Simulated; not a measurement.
# Band gap of BiB (4H polytype) (P6_3mc) from density functionals to GW

Which level of theory is worth its cost for the gap of BiB (4H polytype) (P6_3mc)?

Program: an electronic-structure code. Level of theory: density functionals, hybrids and G0W0, plane waves, PAW. Results are calculated unless marked as measured.

The structure was built from a prototype and need not be the compound's stable phase.

In doubt: masses and optical values from hybrid runs of this build are listed as unsure (step 6), which bears on the screening that GW takes from such a start.

## 1. The starting structure

Symmetry: P6_3mc, No. 186, hexagonal system. The conventional cell has a = 3.896 Å, b = 3.896 Å, c = 12.760 Å, α = 90.00°, β = 90.00°, γ = 120.00°. B has 4 Bi at 2.38 to 2.39 Å nearest. Nearest to B lie 4 Bi at 2.39 to 2.40 Å. Nearest to Bi lie 4 B at 2.38 to 2.39 Å. Nearest to Bi lie 4 B at 2.39 to 2.40 Å. It derives from B1Bi1. Farther neighbours are not listed.

The structure was relaxed with PBE. The structure type comes from a generator and need not be one that this composition takes. The runs that relaxed it are not among those shown. Spin-orbit coupling is left out unless a step names it. The default PAW set here is soft_2. Its files were made with PBE.

## 2. PBE on the 12×12×2 mesh

Levels along a band path, at the cheap level, show where the edges lie and whether the meshes to come will hold them.

This step: DFT, PBE, plane waves, PAW.

Input file input.yaml:

```yaml
crystal:
  lattice:
    - [3.8956272968, 0.0, 0.0]
    - [-1.9478136484, 3.3737122027, 0.0]
    - [0.0, 0.0, 12.7602919113]
  atoms:
    - { symbol: B, position: [0.0, 0.0, 0.0004571309] }
    - { symbol: B, position: [0.3333333333, 0.6666666667, 0.2494352804] }
    - { symbol: B, position: [0.0, 0.0, 0.5004571309] }
    - { symbol: B, position: [0.6666666667, 0.3333333333, 0.7494352804] }
    - { symbol: Bi, position: [0.0, 0.0, 0.187221663] }
    - { symbol: Bi, position: [0.3333333333, 0.6666666667, 0.4378859257] }
    - { symbol: Bi, position: [0.0, 0.0, 0.687221663] }
    - { symbol: Bi, position: [0.6666666667, 0.3333333333, 0.9378859257] }
kpoints:
  mp_grid: { grid: [12, 12, 2] }
  band_path:
    path:
      - [[0.0, 0.0, 0.0], [0.5, 0.0, 0.0], [0.33333333, 0.33333333, 0.0], [0.0, 0.0, 0.0], [0.0, 0.0, 0.5], [0.5, 0.0, 0.5], [0.33333333, 0.33333333, 0.5], [0.0, 0.0, 0.5]]
      - [[0.5, 0.0, 0.5], [0.5, 0.0, 0.0]]
      - [[0.33333333, 0.33333333, 0.5], [0.33333333, 0.33333333, 0.0]]
    npoints: 10
hamiltonian:
  xc: pbe
scf:
  occupations: { method: fermi_dirac, width: 0.02 }
  n_extra_bands: 6
output:
  eigenvalues: true
  forces: true
  stress: true
  write_density: true
  write_potential: true
  elf: true
  volumetric_format: npy
```

On the command line:

```bash
dft run input.yaml --threads 8 --pin off --max-ram 17510MiB --backend cpu --events-out ev --progress --plain --runs-dir out
```

Numbers of over 12 decimals in the logs are rounded to 6 here.

What it wrote:

```text
scf.n_extra_bands = 6 over 36 filled bands (N_el = 72.0): the run solves 42 bands
Engine: dft, aarch64-unknown-linux-gnu
Pseudopotentials: kind: paw
Pseudopotential: B, paw, valence charge 3, recommended cutoff 420 eV (normal), B.paw
Pseudopotential: Bi, paw, valence charge 15, recommended cutoff 420 eV (normal), Bi.paw
Functional definition: PBE
  parameter kappa = 0.804
  parameter beta = 0.066725
  exchange = pbe_x(kappa = kappa, mu = beta*pi^2/3)
  correlation = pbe_c(beta = beta)
Crystal: 8 atoms, lattice volume = 167.705 Å³
Basis set: ecut = 420 eV, 3319 PW (Γ), exchange–correlation on 54×54×180 points (8 copies of the dense FFT grid, shifted against one another)
Bands: 42, of which v1, the nominal top of the filled ones, is band 36 counted from 1 (35 counted from 0)
Symmetry: 12 space group operations
Space group: P63mc (ITA 186), of the structure as read, at distance tolerance 5.5e-5 Å
k-points: 38 of 288
Non-local potential: B, projectors of the file, l = 0: 2, l = 1: 2, l = 2: 1
Non-local potential: Bi, projectors of the file, l = 0: 2, l = 1: 2, l = 2: 2, l = 3: 2
PAW form: soft (Blöchl's): semilocal exchange-correlation on the pseudo side does not see the compensation charge
PAW one-centre angular grid: B, 110 points (default); XC on 64 Gauss nodes
PAW one-centre angular grid: Bi, 590 points (default); XC on 64 Gauss nodes
Initial density: superposition of atomic densities (neutral atoms: chi_scale 0, normalization atom), corrected by the library's trained network
Initial wavefunctions: pseudopotential atomic-orbital guess
Functional: x = pbe(κ = 0.804, μ = 0.219515), c = pbe(β = 0.066725)
SCF iter   1: F=—  HF=-50203.481898 eV  |F-HF|=—  |Δ(HF+E_count)|=         —  Δρ=2.11e-3  dr2=1.16e-2  ethr=1.77e-3  ⟨swp⟩=7.2  Hψ=6978  notcnv=0
preconditioner: auto → Resta (q_TF=auto, 2.370 Å⁻¹)  ε∞=2.9  [insulator: Δε(μ)=0.193 eV  Ē_g=17.590 eV  σ=0.020 eV  W_gap=0.98  n_scr=38 (ndim 8)  ℏωp=24.3 eV  f_vac=0.008  D(μ)=0.01/eV (n_scr^D=0)  ε∞_Penn≈2.9]
SCF iter   2: F=—  HF=-50203.480353 eV  |F-HF|=—  |Δ(HF+E_count)|=   1.55e-3  Δρ=9.13e-4  dr2=1.82e-3  ethr=1.61e-5  ⟨swp⟩=2.3  Hψ=3087  notcnv=0  defer=63
SCF iter   3: F=—  HF=-50203.481443 eV  |F-HF|=—  |Δ(HF+E_count)|=   1.09e-3  Δρ=3.61e-4  dr2=2.77e-4  ethr=2.53e-6  ⟨swp⟩=2.0  Hψ=2123  notcnv=0  defer=63
SCF iter   4: F=—  HF=-50203.481783 eV  |F-HF|=—  |Δ(HF+E_count)|=   3.40e-4  Δρ=8.69e-5  dr2=2.36e-5  ethr=3.84e-7  ⟨swp⟩=2.0  Hψ=2139  notcnv=0  defer=63
SCF iter   5: F=—  HF=-50203.481843 eV  |F-HF|=—  |Δ(HF+E_count)|=   6.00e-5  Δρ=3.34e-5  dr2=3.86e-6  ethr=3.27e-8  ⟨swp⟩=2.0  Hψ=2141  notcnv=0  defer=63
SCF iter   6: F=—  HF=-50203.481844 eV  |F-HF|=—  |Δ(HF+E_count)|=   8.16e-7  Δρ=1.25e-5  dr2=4.28e-7  ethr=5.36e-9  ⟨swp⟩=3.0  Hψ=3072  notcnv=0  defer=63
SCF iter   7: F=-50203.481844 eV  HF=-50203.481844 eV  |F-HF|=3.76e-8  |Δ(HF+E_count)|=   3.91e-7  Δρ=3.26e-6  dr2=2.55e-8  ethr=1.39e-10  ⟨swp⟩=14.7  Hψ=12438  notcnv=0
SCF 1 converged in 7 iterations: F = -50203.481844 eV  dr2 = 2.55e-8
[...]
NSCF: frozen V_eff on 93 k-points
SCF converged after 7 iterations
Free energy (F): -50203.481844 eV
Harris-Foulkes:  -50203.481844 eV  (|F-HF|=3.76e-8)
Internal energy: -50203.481823 eV  (E = F + TS)
E sigma→0 (E₀):  -50203.481834 eV
Entropy (-TS):   -0.000021 eV (-0.003 meV/atom)
Fermi energy:    10.488256 eV
--- Per-component energies (eV) ---
  E_band       = -370.207866
  E_kinetic    = 1390.079481
  E_local      = -6246.166281  (includes V_loc(G=0)·N_el)
  E_nonlocal   = 2289.370910
  E_hartree    = 2038.806648
  E_xc         = -722.403418
  E_vxc        = -716.299624  (∫ρ·V_xc dr)
  E_paw        = -42975.333085  (= ΣΔE_a)
  E_vpaw       = -1164.802937  (= ΣTr[D̂ρ^β])
  E_aug_tail   = -0.001782  (compensation charges beyond the density's cutoff)
  E_ewald      = -5977.834295
  E_smearing   = -0.000021  (= −TS)
  E_closure    = 0.000000  (closes the sum)
  Σ components = -50203.481844   (vs F -50203.481844, Δ=0.00e0)
--- Forces (eV/Å), atoms counted from 1 ---
  atom   1  B      0.00000000     0.00000000     0.02359264
  atom   2  B      0.00000000     0.00000000    -0.00052362
  atom   3  B      0.00000000    -0.00000000     0.02359264
  atom   4  B      0.00000000    -0.00000000    -0.00052362
  atom   5  Bi    -0.00000000    -0.00000000    -0.02086342
  atom   6  Bi     0.00000000     0.00000000    -0.00220298
  atom   7  Bi     0.00000000     0.00000000    -0.02086342
  atom   8  Bi    -0.00000000    -0.00000000    -0.00220298
  max |Σ_I F_I| component: 5.25e-6 eV/Å
--- Stress (GPa, compression-positive) ---
        0.078057       0.000000       0.000000
        0.000000       0.078057       0.000000
       -0.000000      -0.000000       0.244520
  P = ⅓ Tr σ = 0.1335 GPa (1.335 kbar)
--- Band table (eV; the first three rows and the last of 38) ---
  k-point 0: bands = [... 32 lower, 9.4238, 10.2767, 10.3876, 10.3876, 10.5771, 10.6213, 10.9198, 11.2795, ... 2 higher]
  k-point 1: bands = [... 32 lower, 10.0294, 10.0294, 10.0294, 10.0294, 10.6909, 10.6909, 11.4985, 11.4985, ... 2 higher]
  k-point 2: bands = [... 32 lower, 9.2505, 9.2721, 10.1394, 10.2414, 11.1847, 11.3522, 11.4941, 11.8411, ... 2 higher]
  k-point 37: bands = [... 32 lower, 7.3252, 7.3252, 7.6852, 7.6852, 11.9013, 11.9013, 12.9248, 12.9248, ... 2 higher]
```

Elapsed: 8.9 s, on 8 threads of Arm Neoverse V2, shared host; peak memory 0.9 GiB; 69 s of CPU time.

In the SCF lines HF is the Harris–Foulkes energy and dr2 the Hartree energy of the density residual, in eV; the loop may stop once dr2 is under the threshold and the program's other checks hold. Hψ counts applications of the Hamiltonian.

This step gave:

```
pressure             : 0.1335 GPa
filled bands         : 36
gap                  : 0.1856 eV
valence top at       : Γ
conduction bottom at : k = (0.000, 0.000, 0.050)
least direct gap     : 0.1895 eV
```

The gap is indirect, with the least direct gap 0.004 eV higher.

## 3. PBE+SOC on the 12×12×2 mesh

The many-body steps leave out spin-orbit coupling, so its effect is taken from a two-component run, with twice the bands.

This step: DFT, PBE with spin-orbit coupling, plane waves, PAW.

input.yaml, the sections that differ from step 2:

```yaml
kpoints:
  mp_grid: { grid: [12, 12, 2] }
  band_path:
    path:
      - [0.0, 0.0, 0.0]
      - [0.5, 0.0, 0.0]
      - [0.33333333, 0.33333333, 0.0]
      - [0.0, 0.0, 0.5]
      - [0.5, 0.0, 0.5]
      - [0.33333333, 0.33333333, 0.5]
      - [0.0, 0.0, 0.05]
    npoints: 1
scf:
  occupations: { method: fermi_dirac, width: 0.02 }
  n_extra_bands: 12
magnetization:
  noncollinear: true
  spin_orbit: true
output:
  eigenvalues: true
  forces: true
  stress: true
# crystal, hamiltonian: as in step 2
```

What it wrote:

```text
[...]
non-collinear run that drives no moment, with spin-orbit: no starting moment large enough to seed its density (crystal.atoms[].spin), no starting occupations that ask for one, no magnetisation constraint and no magnetic field, so the semilocal B_xc is pinned to zero
Crystal: 8 atoms, lattice volume = 167.705 Å³
Basis set: ecut = 420 eV, 3319 PW (Γ), exchange–correlation on 54×54×180 points (8 copies of the dense FFT grid, shifted against one another)
Bands: 84, of which v1, the nominal top of the filled ones, is band 72 counted from 1 (71 counted from 0)
Symmetry: 12 space group operations + 12 with time reversal
[...]
k-points: 38 of 288
Projection manifold: j_resolved (fully-relativistic pseudo-atomic orbitals)
[...]
atom   4  B      0.00000000    -0.00000000    -0.00163519
  atom   5  Bi     0.00000000    -0.00000000    -0.01347109
  atom   6  Bi     0.00000000     0.00000000    -0.00358175
  atom   7  Bi     0.00000000     0.00000000    -0.01347109
  atom   8  Bi    -0.00000000    -0.00000000    -0.00358175
  max |Σ_I F_I| component: 3.29e-6 eV/Å
--- Stress (GPa, compression-positive) ---
        0.047968       0.000000       0.000000
        0.000000       0.047968       0.000000
       -0.000000       0.000000       0.188859
  P = ⅓ Tr σ = 0.0949 GPa (0.949 kbar)
--- Band table (eV; the first three rows and the last of 38) ---
  k-point 0: bands = [... 68 lower, 10.4780, 10.4780, 10.5668, 10.5668, 10.5872, 10.5872, 10.6346, 10.6346, ... 8 higher]
  k-point 1: bands = [... 68 lower, 10.2550, 10.2550, 10.2550, 10.2550, 10.6992, 10.6992, 10.6992, 10.6992, ... 8 higher]
  k-point 2: bands = [... 68 lower, 9.7242, 9.9372, 10.3860, 10.3977, 11.0581, 11.2339, 11.2665, 11.3164, ... 8 higher]
  k-point 37: bands = [... 68 lower, 7.6723, 7.6723, 7.7464, 7.7464, 11.8369, 11.8369, 11.9229, 11.9229, ... 8 higher]
[key lines of the parts left out:]
SCF converged after 9 iterations
Magnetization: |M| = 0.0000 μB,  M = (+0.0000, +0.0000, +0.0000) μB
Free energy (F): -50370.359935 eV
Fermi energy:    10.575122 eV
```

It took 29 s on 8 threads; peak memory 2.7 GiB; 3.9 min of CPU time.

Numbers from this step:

```yaml
pressure: 0.09493 GPa
gap: 0.01447 eV
valence_top_at: Γ
conduction_bottom_at: k = (0.000, 0.000, 0.050)
least_direct_gap: 0.01812 eV
```

The gap by band count is 0.01 eV. The coupling has all but closed it or inverted the bands, so the difference from PBE may be no measure of the shift.

## 4. HSE06 on the 6×6×2 mesh

The screened hybrid is the usual rung above semilocal functionals: a quarter of exact exchange, cut off beyond a few ångström.

This step: DFT, HSE06, plane waves, PAW.

input.yaml: that of step 3 with these lines changed.

```diff
@@ -15,3 +15,3 @@
 kpoints:
-  mp_grid: { grid: [12, 12, 2] }
+  mp_grid: { grid: [6, 6, 2] }
   band_path:
@@ -27,12 +27,11 @@
 hamiltonian:
-  xc: pbe
+  xc: hse06
 scf:
-  occupations: { method: fermi_dirac, width: 0.02 }
-  n_extra_bands: 12
-magnetization:
-  noncollinear: true
-  spin_orbit: true
+  occupations: { method: fixed }
+  n_extra_bands: 6
 output:
   eigenvalues: true
-  forces: true
-  stress: true
+  write_density: true
+  write_potential: true
+  elf: true
+  volumetric_format: npy
```

What it wrote:

```text
[...]
davidson cushion auto → on  (no smearing: the cushion is to keep the highest requested band from converging to the state above it; pin scf.eigensolver.cushion to override)
Crystal: 8 atoms, lattice volume = 167.705 Å³
Basis set: ecut = 420 eV, 3319 PW (Γ)
Bands: 42, of which v1, the nominal top of the filled ones, is band 36 counted from 1 (35 counted from 0)
Symmetry: 12 space group operations
[...]
k-points: 14 of 72
[...]
Fermi energy:    10.118538 eV
[...]
--- Band table (eV; the first three rows and the last of 14) ---
  k-point 0: bands = [... 32 lower, 9.0568, 10.0281, 10.1185, 10.1185, 10.8013, 10.9399, 11.1861, 11.5795, ... 2 higher]
  k-point 1: bands = [... 32 lower, 9.7285, 9.7285, 9.7285, 9.7285, 10.9310, 10.9310, 11.8289, 11.8289, ... 2 higher]
  k-point 2: bands = [... 32 lower, 8.4143, 8.4273, 9.3996, 9.5567, 11.9263, 12.0451, 12.1697, 12.7925, ... 2 higher]
  k-point 13: bands = [... 32 lower, 6.7554, 6.7554, 7.1399, 7.1399, 12.1523, 12.1523, 13.3786, 13.3786, ... 2 higher]
[key lines of the parts left out:]
Free energy (F): -50218.994769 eV
```

It took 67 s on 8 threads; peak memory 3.5 GiB; 7.9 min of CPU time.

Numbers from this step:

- gap: 0.6828 eV
- valence top at: Γ
- conduction bottom at: Γ
- least direct gap: 0.6828 eV

The gap stands +0.50 eV against PBE.

## 5. G0W0@PBE, 6×6×2 mesh, 500 empty bands, screening to 120 eV

Now the one-shot GW correction: screening in the RPA, then the self-energy of the levels asked for.

This step: G0W0 on PBE, plane waves, PAW.

input.yaml: that of step 4 with these lines changed.

```diff
@@ -16,22 +16,11 @@
   mp_grid: { grid: [6, 6, 2] }
-  band_path:
-    path:
-      - [0.0, 0.0, 0.0]
-      - [0.5, 0.0, 0.0]
-      - [0.33333333, 0.33333333, 0.0]
-      - [0.0, 0.0, 0.5]
-      - [0.5, 0.0, 0.5]
-      - [0.33333333, 0.33333333, 0.5]
-      - [0.0, 0.0, 0.05]
-    npoints: 1
 hamiltonian:
-  xc: hse06
+  xc: pbe
 scf:
   occupations: { method: fixed }
-  n_extra_bands: 6
-output:
-  eigenvalues: true
-  write_density: true
-  write_potential: true
-  elf: true
-  volumetric_format: npy
+gw:
+  n_empty_bands: 500
+  ecut_chi: 120.0
+  qp_bands: [v2, c2]
+  qp_kpoints: band_edges
+  screening: { model: contour_deformation }
```

What it wrote:

```text
[...]
Crystal: 8 atoms, lattice volume = 167.705 Å³
Basis set: ecut = 420 eV, 3319 PW (Γ)
Bands: 44, of which v1, the nominal top of the filled ones, is band 36 counted from 1 (35 counted from 0)
Symmetry: 12 space group operations
[...]
k-points: 14 of 72
[...]
1    38     10.6925   -10.3097    -3.6775   -14.0337  0.7397    10.7391    10.7390  root
[...]
13    35      7.6884   -14.8741     1.6025   -12.8922  0.7199     7.2936     7.3091  root
    13    36      7.6884   -14.8741     1.6025   -12.8922  0.7199     7.2936     7.3091  root
    13    37     11.9053    -7.8678    -4.0149   -11.8182  0.7464    11.8411    11.8408  root
    13    38     11.9053    -7.8678    -4.0149   -11.8182  0.7464    11.8411    11.8408  root
[key lines of the parts left out:]
SCF converged after 7 iterations
Free energy (F): -50203.414146 eV
Fermi energy:    10.392892 eV
```

Run time: 9.7 min. Hardware: 8 threads; peak memory 6.9 GiB; 71 min of CPU time.

This step gave:

```yaml
bands_summed: 536
rpa_eps_infinity_on_this_mesh_eigenvalues: 103.5, 283.4, 283.4
plane_waves_in_the_screening_matrix: 515
g0w0_gap_on_the_mesh: 0.4786 eV
k_of_the_valence_top: 0, 0, 0
k_of_the_conduction_bottom: 0, 0, 0
starting_gap_on_the_mesh: 0.1879 eV
least_direct_g0w0_gap_on_the_computed_points: 0.4786 eV
```

The gap on the mesh goes from 0.19 eV to 0.48 eV, a correction of +0.29 eV. Between the two edge states, bare exchange in place of the xc potential would open the gap by 4.18 eV, and correlation takes back 3.89 eV.

## 6. G0W0@HSE06, 6×6×2 mesh, 500 empty bands, screening to 120 eV

The same correction from a different start measures what one shot leaves open.

This step: G0W0 on HSE06, plane waves, PAW.

input.yaml: that of step 5 with these lines changed.

```diff
@@ -17,3 +17,3 @@
 hamiltonian:
-  xc: pbe
+  xc: hse06
 scf:
```

What it wrote:

```text
[...]
Crystal: 8 atoms, lattice volume = 167.705 Å³
Basis set: ecut = 420 eV, 3319 PW (Γ)
Bands: 44, of which v1, the nominal top of the filled ones, is band 36 counted from 1 (35 counted from 0)
Symmetry: 12 space group operations
[...]
k-points: 14 of 72
[...]
SCF iter   1: F=—  HF=-50203.409520 eV  |F-HF|=—  |Δ(HF+E_count)|=         —  Δρ=2.24e-3  dr2=1.15e-2  ethr=1.77e-3  ⟨swp⟩=9.1  Hψ=2776  notcnv=0
[...]
1    37     10.9310   -10.0825    -3.6449   -13.6639  0.7806    10.8675    10.8674  root
     1    38     10.9310   -10.0825    -3.6449   -13.6639  0.7806    10.8675    10.8674  root
[...]
13    35      7.1398   -14.9478     1.4689   -13.4011  0.7609     7.0619     7.0621  root
    13    36      7.1398   -14.9478     1.4689   -13.4011  0.7609     7.0619     7.0621  root
    13    37     12.1523    -7.5991    -3.8802   -11.2899  0.7864    11.9637    11.9628  root
    13    38     12.1523    -7.5991    -3.8802   -11.2899  0.7864    11.9637    11.9628  root
[key lines of the parts left out:]
Free energy (F): -50218.994769 eV
Fermi energy:    10.118536 eV
```

It took 13 min on 8 threads; peak memory 5 GiB; 1.5 h of CPU time.

Numbers from this step:

```
bands summed                                 : 536
RPA ε∞ on this mesh (eigenvalues)            : 17.23, 20.71, 20.71
plane waves in the screening matrix          : 515
G0W0 gap on the mesh                         : 0.7381 eV
k of the valence top                         : 0, 0, 0
k of the conduction bottom                   : 0, 0, 0
starting gap on the mesh                     : 0.6828 eV
least direct G0W0 gap on the computed points : 0.7381 eV
```

Against the run with 6×6×2 mesh, 500 empty bands, screening to 120 eV on PBE, the gap moves by +0.26 eV, while the start moved by +0.49 eV.

## 7. All levels together

Times are wall times on 8 threads of Arm Neoverse V2, shared host, good to a factor of about two. G0W0 rows are gaps on the mesh, lowered by the amount that the mesh misses the start's edges, a rough step that assumes the same correction there, and left as they are where G0W0 moved an edge. Each GW time includes its own self-consistent start, and the row with a band path holds that path's cost.

```tsv
level	mesh	empty bands, cutoff	gap (eV)	least direct gap (eV)	time
PBE	12×12×2	-	0.19	0.19	8.9 s
PBE+SOC	12×12×2	-	0.01	0.02	29 s
HSE06	6×6×2	-	0.68	0.68	67 s
G0W0@PBE	6×6×2	500, 120 eV	0.48	-	9.7 min
G0W0@HSE06	6×6×2	500, 120 eV	0.74	-	13 min
```

## 8. Summary of results

| Property | Result |
| --- | --- |
| PBE | 0.19 eV |
| PBE+SOC | 0.01 eV |
| HSE06 | 0.68 eV |
| G0W0@PBE | 0.48 eV (536 bands) |
| G0W0@HSE06 | 0.74 eV (536 bands) |
| how G0W0 is read | gap on the mesh, lowered by the amount that the mesh misses the start's edges, a rough step that assumes the same correction there |
| known limits | not at the basis limit; model gap, bands may invert with spin-orbit coupling; screening runs away on this mesh; no spin-orbit coupling; coarse k mesh |

**Reading.** The G0W0 values span 0.26 eV over their starting points, which themselves span 0.50 eV. Spin-orbit coupling changes the PBE gap by −0.17 eV; only rows marked SOC hold it. Bands and cutoff are finite, so the gap is not at the basis limit. The miss can reach some tenths of an eV and take either sign; the mesh is an error of its own. The 6×6×2 mesh is coarse for this cell (its supercell is 23 Å along the shortest edge). The RPA ε∞ on it, from the PBE start, is 103.55 and 283.41; such meshes misread the long-range screening, most where the gap is narrow. Where an edge is built on 6p states of lead, bismuth or thallium, scalar-relativistic gaps usually stand too wide, by a few tenths to over one eV. With atoms this heavy and so narrow a gap, spin-orbit coupling can invert the bands. These scalar-relativistic gaps are then model values, not to be set against experiment, and a spin-orbit change taken from DFT can't simply be added. For the PBE start: On this mesh the RPA ε∞ passes 90, more than nearly any semiconductor shows; a coarse mesh does this where one point with a narrow direct gap carries much weight. The screening is then too strong, and the G0W0 gap should not be taken as the material's.

[Paths, hosts, dates, memory and timing lines, banners, echoed tables and standing remarks are left out of the program output.]

[Logs are printed without paths, hosts, clocks, repeated set-up lines and the standing remarks that a program may print on its own settings, such as how far it seeks lower states.]

[Runs of the session that timed out or met a known fault of the program may be left out.]

[Cells called generated may have been cut or substituted from an entry of the Crystallography Open Database or the Materials Project.]

[Hosts, paths, dates, database ids (printed as entryN), source tags and the programs' standing remarks are cut or masked in the printed files.]
